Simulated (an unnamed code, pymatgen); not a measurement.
## What does Li2H2Os look like in a diffractometer?

Space group Immm (no. 71), a = 2.6125 Å, b = 3.0787 Å, c = 10.7869 Å.

| site | atom | x | y | z |
| --- | --- | --- | --- | --- |
| 2a | Os | 0 | 0 | 0 |
| 4i | Li | 1/2 | 1/2 | 0.8452 |
| 4i | H | 1/2 | 1/2 | 0.6618 |

The structure is made up (other elements in a known structure type) and was relaxed with DFT (PBEsol) in that symmetry; it need not be stable.

Predict the lines for neutrons of λ = 1.909 Å, 0° to 150° (the 25 strongest lines), with no thermal factor.

```csv
2θ (°),d (Å),I,hkl
20.387,5.3934,100.0,002
37.618,2.9605,20.9,011
41.458,2.6967,35.7,004
44.163,2.5391,15.7,101
48.178,2.3386,35.5,013
53.695,2.1135,29.7,103
61.436,1.8686,55.0,112
65.402,1.7668,7.7,015
73.129,1.6022,58.7,114
80.306,1.4802,19.4,022
91.119,1.3369,23.5,024
92.958,1.3163,11.3,121
97.501,1.2695,16.5,202
100.189,1.2443,28.6,123
106.010,1.1951,10.7,211
108.570,1.1756,21.8,204
113.646,1.1404,28.2,213
115.306,1.1298,9.9,125
117.433,1.1169,15.2,019
117.481,1.1166,21.3,118
122.373,1.0894,15.6,109
124.472,1.0787,14.0,0 0 10
130.666,1.0503,11.0,215
140.463,1.0143,13.5,028
143.445,1.0052,14.7,127
```

The strongest lines are 002 at 20.39°, 114 at 73.13° and 112 at 61.44°. Calculated with pymatgen: kinematic powder neutron diffraction, constant wavelength, bound coherent scattering lengths of natural elements, Lorentz factor 1/(sin² θ cos θ), nuclear scattering alone.

Intensity goes as |F|² × multiplicity × Lorentz factor, with F = Σ b exp(−B s²) × Σ exp 2πi(hx + ky + lz) over the elements, s = sin θ/λ (b in fm):

| hkl | s (Å⁻¹) | Os: b·T × phase sum | Li: b·T × phase sum | H: b·T × phase sum | abs F | m | L | I |
| --- | --- | --- | --- | --- | --- | --- | --- | --- |
| 002 | 0.093 | 10.70 × (2.00) | -1.90 × (-1.46) | -3.74 × (-1.79) | 30.9 | 2 | 32.4 | 100.0 |
| 011 | 0.169 | 10.70 × (2.00) | -1.90 × (-2.25) | -3.74 × (2.10) | 17.8 | 4 | 10.2 | 20.9 |
| 022 | 0.338 | 10.70 × (2.00) | -1.90 × (-1.46) | -3.74 × (-1.79) | 30.9 | 4 | 3.1 | 19.4 |

For 002, |F| is 70 % of what all atoms in phase would give; for 011 it is 41 %.

Wall times of the underlying runs (Li2H2Os), all on 4 threads of Arm Neoverse V2, shared host:

| program | run | level | atoms | k-mesh | cutoff | wall time |
| --- | --- | --- | --- | --- | --- | --- |
| pymatgen | neutron powder pattern | – | – | – | – | 1.3 s |
| unnamed code | cell relaxation | PBEsol | 5 | 12×12×12 | 420 eV | 22 s |

[Logs are printed without paths, hosts, clocks, repeated set-up lines and the standing remarks that a program may print on its own settings, such as how far it seeks lower states.]

[A formula made up here can match a known compound.]
